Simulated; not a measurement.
# The perfect armchair germanene nanoribbon (N = 5, H edges), part 2 of 3

What gap, if any, does the armchair germanene nanoribbon (N = 5, H edges) have, and how does it change under strain?

DFT PBE, plane waves, PAW; relaxation of a wire's period (the session's first sound run).

So far. Step 2 (Relaxing the period): The cell's length comes to 7.014 Å with spin left out.

### Step 3. Bands of the perfect wire

This step: DFT PBE, plane waves, PAW; bands of a perfect wire.

At the relaxed period the bands are computed along the axis; those that cross an energy going forward count the channels that a perfect wire would open there.

Input file input.yaml:

```yaml
crystal:
  lattice:
    - [17.791, 0.0, 0.0]
    - [0.0, 7.67, 0.0]
    - [0.0, 0.0, 7.0142019082]
  atoms:
    - { symbol: Ge, position: [0.277036326, 0.546343751, 0.005747427] }
    - { symbol: Ge, position: [0.5, 0.540921458, 0.999038279] }
    - { symbol: Ge, position: [0.722963674, 0.546343751, 0.005747427] }
    - { symbol: Ge, position: [0.277036326, 0.453656249, 0.327585906] }
    - { symbol: Ge, position: [0.5, 0.459078542, 0.334295054] }
    - { symbol: Ge, position: [0.722963674, 0.453656249, 0.327585906] }
    - { symbol: H, position: [0.202915251, 0.503376593, 0.434044483] }
    - { symbol: H, position: [0.797084749, 0.503376593, 0.434044483] }
    - { symbol: Ge, position: [0.386650439, 0.546215481, 0.500632746] }
    - { symbol: Ge, position: [0.613349561, 0.546215481, 0.500632746] }
    - { symbol: Ge, position: [0.386650439, 0.453784519, 0.832700588] }
    - { symbol: Ge, position: [0.613349561, 0.453784519, 0.832700588] }
    - { symbol: H, position: [0.202915251, 0.496623407, 0.89928885] }
    - { symbol: H, position: [0.797084749, 0.496623407, 0.89928885] }
kpoints:
  mp_grid: { grid: [1, 1, 12] }
  band_path: { path: ["Γ", Z], npoints: 90 }
scf:
  occupations: { method: fermi_dirac, width: 0.05 }
hamiltonian:
  xc: pbe
output:
  dos: { e_range: [-5, 4] }
  write_potential: true
  write_density: true
  volumetric_format: npy
```

The run is started by

```sh
$ dft run input.yaml --threads 4 --pin off --max-ram 16384MiB --backend cpu --events-out ev --progress --plain --runs-dir out
```

Numbers of over 12 decimals in the logs are rounded to 6 here.

The program printed:

```text
[...]
Crystal: 14 atoms, lattice volume = 957.137 Å³
Basis set: ecut = 420 eV, 18717 PW (Γ)
Bands: 87, of which v1, the nominal top of the filled ones, is band 72 counted from 1 (71 counted from 0)
Symmetry: 4 space group operations
[...]
k-points: 7 of 12
[...]
SCF iter   1: F=—  HF=-43006.664592 eV  |F-HF|=—  |Δ(HF+E_count)|=         —  Δρ=1.35e-3  dr2=5.88e-2  ethr=1.77e-3  ⟨swp⟩=6.3  Hψ=2308  notcnv=0  defer=12
[...]
SCF iter   7: F=-43006.675121 eV  HF=-43006.675121 eV  |F-HF|=1.39e-7  |Δ(HF+E_count)|=   4.61e-7  Δρ=3.28e-6  dr2=9.84e-8  ethr=6.94e-11  ⟨swp⟩=11.1  Hψ=2708  notcnv=0
SCF 1 converged in 7 iterations: F = -43006.675121 eV  dr2 = 9.84e-8
[...]
NSCF: frozen V_eff on 91 k-points
WARN: The output density's exchange-correlation potential varies sharply where the density is thin. Do not read a vacuum level from v_tot or v_xc, or from such a field of the output density. On a cell that repeats whose density bears no net charge and no dipole along the vacuum's axis use v_es (v_loc + v_h of the components); under efield.dipole_correction with no amplitude use v_es + v_field, which holds any externa [...]
SCF converged after 7 iterations
Free energy (F): -43006.675121 eV
[...]
Internal energy: -43006.662995 eV  (E = F + TS)
E sigma→0 (E₀):  -43006.669058 eV
Entropy (-TS):   -0.012126 eV (-0.866 meV/atom)
Fermi energy:    -1.360946 eV
[...]
--- Band table (eV; the first three rows and the last of 7) ---
  k-point 0: bands = [... 68 lower, -2.3523, -2.3204, -2.1320, -1.3854, -1.3363, -0.7839, -0.2381, 0.1806, ... 11 higher]
  k-point 1: bands = [... 68 lower, -2.4273, -2.3404, -2.2129, -1.6276, -1.0979, -0.6890, -0.2613, 0.2555, ... 11 higher]
  k-point 2: bands = [... 68 lower, -2.6674, -2.4238, -2.3289, -1.8907, -0.8456, -0.4584, -0.3194, 0.4514, ... 11 higher]
  k-point 6: bands = [... 68 lower, -3.1726, -2.8144, -2.8118, -2.4259, -0.5104, -0.0480, 0.0150, 0.5097, ... 11 higher]
```

The job ended after 74 s (4 threads of Arm Neoverse V1, shared host; peak memory 4.1 GiB).

The column dr2 measures how far the density is from self-consistency, as an energy; F and HF (Harris–Foulkes) agree once it is small.

Numbers from this step:

| Property | Result |
| --- | --- |
| energy at zero smearing | -43006.6691 eV |
| band gap | 0.04903 eV |

The electronic bands at the labelled points (eV, zero at the Fermi level; v1 is the highest filled band, c1 the lowest empty one):

| point | v4 | v3 | v2 | v1 | c1 | c2 | c3 | c4 |
| --- | --- | --- | --- | --- | --- | --- | --- | --- |
| Γ | -0.99 | -0.96 | -0.77 | -0.02 | 0.02 | 0.58 | 1.12 | 1.54 |
| halfway | -1.36 | -1.29 | -0.98 | -0.79 | 0.76 | 0.97 | 1.19 | 1.73 |
| Z | -1.81 | -1.45 | -1.45 | -1.06 | 0.85 | 1.31 | 1.38 | 1.87 |

The gap is 0.0490 eV, with spin left out.

The path shows a direct gap of 0.05 eV (valence top at Γ, conduction bottom at Γ).

### Step 4. At a strained period, period over the relaxed period 0.96

This step: DFT PBE, plane waves, PAW; relaxation at a fixed period.

The period is set to 0.96 times the relaxed one and the atoms relax within it: strain changes bond lengths and angles, which shifts the bands against each other. Against the first PBE run of this kind, the mesh along the wire has 9 points against 12.

The cell differs from the one that the last finished run ended in (c 7.014 → 6.734 Å).

Edit input.yaml of step 3 so:

```diff
@@ -4,3 +4,3 @@
     - [0.0, 7.67, 0.0]
-    - [0.0, 0.0, 7.0142019082]
+    - [0.0, 0.0, 6.7336338319]
   atoms:
@@ -21,3 +21,3 @@
 kpoints:
-  mp_grid: { grid: [1, 1, 12] }
+  mp_grid: { grid: [1, 1, 9] }
   band_path: { path: ["Γ", Z], npoints: 90 }
@@ -27,6 +27,6 @@
   xc: pbe
+relax:
+  max_steps: 40
+  f_tol: 0.02
 output:
-  dos: { e_range: [-5, 4] }
-  write_potential: true
-  write_density: true
-  volumetric_format: npy
+  stress: true
```

The program printed:

```text
Warning: output.stress: scf.convergence.dr2_threshold = 1e-7 eV (the SCF's general default) is looser than the 1.4e-9 eV advised for a printed stress (1e-10 eV for each atom of the cell: 14). What an SCF threshold leaves in a stress goes as its square root, and in the free energy as the threshold itself, and one threshold admits the most on a small cell: [figures from the program's tests cut] Every solve of this run  [...]
[...]
Crystal: 14 atoms, lattice volume = 918.851 Å³
Basis set: ecut = 420 eV, 17961 PW (Γ), exchange–correlation on 240×108×96 points (8 copies of the dense FFT grid, shifted against one another)
Bands: 87, of which v1, the nominal top of the filled ones, is band 72 counted from 1 (71 counted from 0)
Symmetry: 4 space group operations
[...]
k-points: 5 of 9
[...]
SCF iter   1: F=—  HF=-43006.431705 eV  |F-HF|=—  |Δ(HF+E_count)|=         —  Δρ=1.35e-3  dr2=4.99e-2  ethr=1.77e-3  ⟨swp⟩=6.2  Hψ=1632  notcnv=0  defer=12
[...]
SCF iter   6: F=-43006.444184 eV  HF=-43006.444187 eV  |F-HF|=3.73e-6  |Δ(HF+E_count)|=   9.03e-6  Δρ=1.58e-5  dr2=3.98e-6  ethr=6.94e-9  ⟨swp⟩=3.0  Hψ=1717  notcnv=0
SCF 1 converged in 6 iterations: F = -43006.444184 eV  dr2 = 3.98e-6
[...]
relax step   1: F+E_penalty+E_count = -43006.44418364 eV  Δ(F+E_penalty+E_count) = +0.000e0 eV  max|allowed force component| = 4.837e-1 eV/Å  Δτ_max = 0.0000 Å  (6 SCF iters, dr2 threshold 1.00e-5 eV, accepted)
[...]
SCF iter   6: F=-43006.551492 eV  HF=-43006.551498 eV  |F-HF|=6.14e-6  |Δ(HF+E_count)|=   2.15e-5  Δρ=2.33e-5  dr2=1.15e-5  ethr=1.02e-8  ⟨swp⟩=3.0  Hψ=1628  notcnv=0
SCF 2 converged in 6 iterations: F = -43006.551492 eV  dr2 = 1.15e-5
[...]
relax step   2: F+E_penalty+E_count = -43006.55149213 eV  Δ(F+E_penalty+E_count) = -1.073e-1 eV  max|allowed force component| = 1.098e-1 eV/Å  Δτ_max = 0.1245 Å  (6 SCF iters, dr2 threshold 1.46e-5 eV, accepted)
SCF iter   1: F=—  HF=-43006.567825 eV  |F-HF|=—  |Δ(HF+E_count)|=         —  Δρ=1.67e-3  dr2=1.89e-2  ethr=1.80e-4  ⟨swp⟩=3.4  Hψ=739  notcnv=0  defer=33
[...]
SCF iter   7: F=-43006.564082 eV  HF=-43006.564082 eV  |F-HF|=9.44e-9  |Δ(HF+E_count)|=   9.37e-8  Δρ=1.67e-6  dr2=2.92e-8  ethr=5.23e-10  ⟨swp⟩=4.0  Hψ=1275  notcnv=0
SCF 3 converged in 7 iterations: F = -43006.564082 eV  dr2 = 2.92e-8
relax step   3: F+E_penalty+E_count = -43006.56408244 eV  Δ(F+E_penalty+E_count) = -1.259e-2 eV  max|allowed force component| = 3.227e-2 eV/Å  Δτ_max = 0.0592 Å  (7 SCF iters, dr2 threshold 7.53e-7 eV, accepted)
SCF iter   1: F=—  HF=-43006.565238 eV  |F-HF|=—  |Δ(HF+E_count)|=         —  Δρ=3.84e-4  dr2=1.04e-3  ethr=6.35e-6  ⟨swp⟩=2.0  Hψ=697  notcnv=0  defer=33
[...]
SCF iter   6: F=-43006.564949 eV  HF=-43006.564949 eV  |F-HF|=2.33e-8  |Δ(HF+E_count)|=   2.66e-8  Δρ=1.85e-6  dr2=4.01e-8  ethr=6.94e-11  ⟨swp⟩=5.0  Hψ=1576  notcnv=0
SCF 4 converged in 6 iterations: F = -43006.564949 eV  dr2 = 4.01e-8
relax step   4: F+E_penalty+E_count = -43006.56494898 eV  Δ(F+E_penalty+E_count) = -8.665e-4 eV  max|allowed force component| = 9.711e-3 eV/Å  Δτ_max = 0.0111 Å  (6 SCF iters, accepted)
[...]
the band table was solved once a step of the walk had ended and its energy, with any forces and stress, was formed, with the checks that follow a solve (2223 applications of the Hamiltonian). They found nothing against the state; the energy, forces and stress were not computed again (output.eigenvalues in the input reference)
[...]
SCF converged after 6 iterations
Free energy (F): -43006.564949 eV
[...]
Internal energy: -43006.553754 eV  (E = F + TS)
E sigma→0 (E₀):  -43006.559352 eV
Entropy (-TS):   -0.011195 eV (-0.800 meV/atom)
Fermi energy:    -1.209515 eV
[...]
--- Forces (eV/Å), atoms counted from 1 ---
  atom   1  Ge     0.00063626     0.00622283    -0.00053900
  atom   2  Ge     0.00000000    -0.00126404     0.00114284
  atom   3  Ge    -0.00063626     0.00622283    -0.00053900
  atom   4  Ge     0.00063626    -0.00622283     0.00053900
  atom   5  Ge    -0.00000000     0.00126404    -0.00114284
  atom   6  Ge    -0.00063626    -0.00622283     0.00053900
  atom   7  H      0.00023310     0.00087085     0.00141871
  atom   8  H     -0.00023310     0.00087085     0.00141871
  atom   9  Ge    -0.00354780    -0.00715305     0.00971083
  atom  10  Ge     0.00354780    -0.00715305     0.00971083
  atom  11  Ge    -0.00354780     0.00715305    -0.00971083
  atom  12  Ge     0.00354780     0.00715305    -0.00971083
  atom  13  H      0.00023310    -0.00087085    -0.00141871
  atom  14  H     -0.00023310    -0.00087085    -0.00141871
  max |Σ_I F_I| component: 7.59e-19 eV/Å
--- Stress (GPa, compression-positive) ---
        0.003388       0.000000       0.000000
        0.000000       0.259521       0.009404
        0.000000       0.009405       0.938650
  P = ⅓ Tr σ = 0.4005 GPa (4.005 kbar)
--- Band table (eV; the first three rows and the last of 5) ---
  k-point 0: bands = [... 68 lower, -2.2997, -2.0045, -1.9202, -1.2811, -1.1378, -0.5917, -0.0723, 0.6992, ... 11 higher]
  k-point 1: bands = [... 68 lower, -2.3032, -2.1347, -2.0605, -1.5714, -0.8635, -0.4300, -0.1197, 0.6966, ... 11 higher]
  k-point 2: bands = [... 68 lower, -2.4954, -2.4151, -2.2481, -1.9240, -0.5527, -0.2354, -0.0836, 0.5635, ... 11 higher]
  k-point 4: bands = [... 68 lower, -2.9248, -2.8276, -2.5723, -2.3277, -0.4265, -0.0209, 0.1978, 0.6311, ... 11 higher]
--- Relaxed structure (4 steps of the walk, 4 accepted, 0 SCFs on fresh bases) ---
  F+E_penalty+E_count = -43006.56494898 eV   max|allowed force component| = 9.711e-3 eV/Å
  atoms:
    - { symbol: Ge, position: [0.272274, 0.545594, 0.000467926] }
    - { symbol: Ge, position: [0.5, 0.542141, 0.995930] }
    - { symbol: Ge, position: [0.727726, 0.545594, 0.000467926] }
    - { symbol: Ge, position: [0.272274, 0.454406, 0.332865] }
    - { symbol: Ge, position: [0.5, 0.457859, 0.337403] }
    - { symbol: Ge, position: [0.727726, 0.454406, 0.332865] }
    - { symbol: H, position: [0.200993, 0.505689, 0.455116] }
    - { symbol: H, position: [0.799007, 0.505689, 0.455116] }
    - { symbol: Ge, position: [0.385063, 0.547813, 0.497428] }
    - { symbol: Ge, position: [0.614937, 0.547813, 0.497428] }
    - { symbol: Ge, position: [0.385063, 0.452187, 0.835905] }
    - { symbol: Ge, position: [0.614937, 0.452187, 0.835905] }
    - { symbol: H, position: [0.200993, 0.494311, 0.878217] }
    - { symbol: H, position: [0.799007, 0.494311, 0.878217] }
```

Run time: 85 s. Hardware: 4 threads; peak memory 4 GiB; 5.5 min of CPU time.

Relaxation path:

| step | energy less that of the first step (eV) | largest force component (eV/Å) |
| --- | --- | --- |
| 1 | 0.0000 | 0.4837 |
| 2 | -0.1073 | 0.1098 |
| 3 | -0.1199 | 0.0323 |
| 4 | -0.1208 | 0.0097 |

Forces are held to the 4 operations that the run works with; a distortion that breaks them can't arise in this run.

The atoms that moved most (Å):

| atom | dx | dy | dz | length |
| --- | --- | --- | --- | --- |
| H8 | 0.034 | 0.018 | 0.142 | 0.147 |
| H7 | -0.034 | 0.018 | 0.142 | 0.147 |
| H14 | 0.034 | -0.018 | -0.142 | 0.147 |
| H13 | -0.034 | -0.018 | -0.142 | 0.147 |
| Ge4 | -0.085 | 0.006 | 0.036 | 0.092 |
| Ge6 | 0.085 | 0.006 | 0.036 | 0.092 |
| Ge1 | -0.085 | -0.006 | -0.036 | 0.092 |
| Ge3 | 0.085 | -0.006 | -0.036 | 0.092 |

The relaxed structure:

```xyz
14
Lattice="17.7910 0.0000 0.0000 0.0000 7.6700 0.0000 0.0000 0.0000 6.7336" Properties=species:S:1:pos:R:3
Ge    4.8440    4.1847    0.0032
Ge    8.8955    4.1582    6.7062
Ge   12.9470    4.1847    0.0032
Ge    4.8440    3.4853    2.2414
Ge    8.8955    3.5118    2.2719
Ge   12.9470    3.4853    2.2414
H     3.5759    3.8786    3.0646
H    14.2151    3.8786    3.0646
Ge    6.8507    4.2017    3.3495
Ge   10.9403    4.2017    3.3495
Ge    6.8507    3.4683    5.6287
Ge   10.9403    3.4683    5.6287
H     3.5759    3.7914    5.9136
H    14.2151    3.7914    5.9136
```

Numbers from this step:

```yaml
energy_at_zero_smearing: -43006.5594 eV
band_gap: 0.1433 eV
```

The electronic bands at the labelled points (eV, zero at the Fermi level; v1 is the highest filled band, c1 the lowest empty one):

| point | v4 | v3 | v2 | v1 | c1 | c2 | c3 | c4 |
| --- | --- | --- | --- | --- | --- | --- | --- | --- |
| Γ | -1.09 | -0.80 | -0.71 | -0.07 | 0.07 | 0.62 | 1.14 | 1.91 |
| halfway | -1.38 | -1.29 | -1.05 | -0.80 | 0.73 | 0.94 | 1.22 | 1.72 |
| Z | -1.85 | -1.50 | -1.50 | -1.13 | 0.77 | 1.26 | 1.35 | 1.93 |

The gap is 0.143 eV, against 0.0490 eV under PBE at the relaxed period.

### Step 5. Strain along the wire, period over the relaxed period 0.98

The period is set to 0.98 times the relaxed one and the atoms relax within it: strain changes bond lengths and angles, which shifts the bands against each other. Against the first PBE run of this kind, the mesh along the wire has 9 points against 12.

The cell differs from the one that the last finished run ended in (c 6.734 → 6.874 Å).

Edit input.yaml of step 4 so:

```diff
@@ -4,3 +4,3 @@
     - [0.0, 7.67, 0.0]
-    - [0.0, 0.0, 6.7336338319]
+    - [0.0, 0.0, 6.8739178701]
   atoms:
```

The program printed:

```text
[...]
Crystal: 14 atoms, lattice volume = 937.994 Å³
Basis set: ecut = 420 eV, 18361 PW (Γ), exchange–correlation on 240×108×96 points (8 copies of the dense FFT grid, shifted against one another)
Bands: 87, of which v1, the nominal top of the filled ones, is band 72 counted from 1 (71 counted from 0)
Symmetry: 4 space group operations
[...]
- { symbol: H, position: [0.202241, 0.505069, 0.445013] }
    - { symbol: H, position: [0.797759, 0.505069, 0.445013] }
    - { symbol: Ge, position: [0.386053, 0.547366, 0.499361] }
    - { symbol: Ge, position: [0.613947, 0.547366, 0.499361] }
    - { symbol: Ge, position: [0.386053, 0.452634, 0.833972] }
    - { symbol: Ge, position: [0.613947, 0.452634, 0.833972] }
    - { symbol: H, position: [0.202241, 0.494931, 0.888320] }
    - { symbol: H, position: [0.797759, 0.494931, 0.888320] }
[key lines of the parts left out:]
SCF converged after 7 iterations
Free energy (F): -43006.647645 eV
Fermi energy:    -1.284764 eV
P = ⅓ Tr σ = 0.2483 GPa (2.483 kbar)
```

It took 80 s on 4 threads; peak memory 4.1 GiB.

Relaxation path:

| step | energy less that of the first step (eV) | largest force component (eV/Å) |
| --- | --- | --- |
| 1 | 0.0000 | 0.1930 |
| 2 | -0.0240 | 0.0511 |
| 3 | -0.0269 | 0.0126 |

The run keeps the 4 symmetry operations that it works with, so distortions that break them were not tested.

The atoms that moved most (Å):

| atom | dx | dy | dz | length |
| --- | --- | --- | --- | --- |
| H7 | -0.012 | 0.013 | 0.075 | 0.077 |
| H8 | 0.012 | 0.013 | 0.075 | 0.077 |
| H13 | -0.012 | -0.013 | -0.075 | 0.077 |
| H14 | 0.012 | -0.013 | -0.075 | 0.077 |
| Ge4 | -0.038 | 0.010 | 0.019 | 0.043 |
| Ge6 | 0.038 | 0.010 | 0.019 | 0.043 |
| Ge1 | -0.038 | -0.010 | -0.019 | 0.043 |
| Ge3 | 0.038 | -0.010 | -0.019 | 0.043 |

Final coordinates:

```xyz
14
Lattice="17.7910 0.0000 0.0000 0.0000 7.6700 0.0000 0.0000 0.0000 6.8739" Properties=species:S:1:pos:R:3
Ge    4.8912    4.1808    0.0209
Ge    8.8955    4.1541    6.8577
Ge   12.8998    4.1808    0.0209
Ge    4.8912    3.4892    2.2704
Ge    8.8955    3.5159    2.3076
Ge   12.8998    3.4892    2.2704
H     3.5981    3.8739    3.0590
H    14.1929    3.8739    3.0590
Ge    6.8683    4.1983    3.4326
Ge   10.9227    4.1983    3.4326
Ge    6.8683    3.4717    5.7327
Ge   10.9227    3.4717    5.7327
H     3.5981    3.7961    6.1062
H    14.1929    3.7961    6.1062
```

The gap is 0.0934 eV, against 0.0490 eV under PBE at the relaxed period.

### Step 6. Strain along the wire, period over the relaxed period 1.02

The period is set to 1.02 times the relaxed one and the atoms relax within it: strain changes bond lengths and angles, which shifts the bands against each other. Against the first PBE run of this kind, the mesh along the wire has 9 points against 12.

The cell differs from the one that the last finished run ended in (c 6.874 → 7.154 Å).

Edit input.yaml of step 5 so:

```diff
@@ -4,3 +4,3 @@
     - [0.0, 7.67, 0.0]
-    - [0.0, 0.0, 6.8739178701]
+    - [0.0, 0.0, 7.1544859464]
   atoms:
```

The program printed:

```text
[...]
Crystal: 14 atoms, lattice volume = 976.279 Å³
Basis set: ecut = 420 eV, 19077 PW (Γ), exchange–correlation on 240×108×96 points (8 copies of the dense FFT grid, shifted against one another)
Bands: 87, of which v1, the nominal top of the filled ones, is band 72 counted from 1 (71 counted from 0)
Symmetry: 4 space group operations
[...]
- { symbol: H, position: [0.203780, 0.504319, 0.423723] }
    - { symbol: H, position: [0.796220, 0.504319, 0.423723] }
    - { symbol: Ge, position: [0.387459, 0.546122, 0.501991] }
    - { symbol: Ge, position: [0.612541, 0.546122, 0.501991] }
    - { symbol: Ge, position: [0.387459, 0.453878, 0.831342] }
    - { symbol: Ge, position: [0.612541, 0.453878, 0.831342] }
    - { symbol: H, position: [0.203780, 0.495681, 0.909610] }
    - { symbol: H, position: [0.796220, 0.495681, 0.909610] }
[key lines of the parts left out:]
SCF converged after 6 iterations
Free energy (F): -43006.645323 eV
Fermi energy:    -1.430676 eV
P = ⅓ Tr σ = -0.0756 GPa (-0.756 kbar)
```

Run time: 88 s. Hardware: 4 threads; peak memory 4.2 GiB; 5.6 min of CPU time.

The steps of the relaxation:

| step | energy less that of the first step (eV) | largest force component (eV/Å) |
| --- | --- | --- |
| 1 | 0.0000 | 0.1692 |
| 2 | -0.0196 | 0.0697 |
| 3 | -0.0232 | 0.0329 |
| 4 | -0.0237 | 0.0150 |

Forces are held to the 4 operations that the run works with; a distortion that breaks them can't arise in this run.

The atoms that moved most (Å):

| atom | dx | dy | dz | length |
| --- | --- | --- | --- | --- |
| H14 | -0.015 | -0.007 | 0.074 | 0.076 |
| H13 | 0.015 | -0.007 | 0.074 | 0.076 |
| H8 | -0.015 | 0.007 | -0.074 | 0.076 |
| H7 | 0.015 | 0.007 | -0.074 | 0.076 |
| Ge1 | 0.040 | -0.007 | 0.016 | 0.044 |
| Ge3 | -0.040 | -0.007 | 0.016 | 0.044 |
| Ge4 | 0.040 | 0.007 | -0.016 | 0.044 |
| Ge6 | -0.040 | 0.007 | -0.016 | 0.044 |

Final coordinates:

```xyz
14
Lattice="17.7910 0.0000 0.0000 0.0000 7.6700 0.0000 0.0000 0.0000 7.1545" Properties=species:S:1:pos:R:3
Ge    4.9691    4.1835    0.0573
Ge    8.8955    4.1515    7.1570
Ge   12.8219    4.1835    0.0573
Ge    4.9691    3.4865    2.3276
Ge    8.8955    3.5185    2.3823
Ge   12.8219    3.4865    2.3276
H     3.6254    3.8681    3.0315
H    14.1656    3.8681    3.0315
Ge    6.8933    4.1888    3.5915
Ge   10.8977    4.1888    3.5915
Ge    6.8933    3.4812    5.9478
Ge   10.8977    3.4812    5.9478
H     3.6254    3.8019    6.5078
H    14.1656    3.8019    6.5078
```

The gap is 0.00631 eV, against 0.0490 eV under PBE at the relaxed period.

[end of part 2 of 3]

[Logs are printed without paths, hosts, clocks, repeated set-up lines and the standing remarks that a program may print on its own settings, such as how far it seeks lower states.]

[Hosts, paths, dates, database ids (printed as entryN), source tags and the programs' standing remarks are cut or masked in the printed files.]
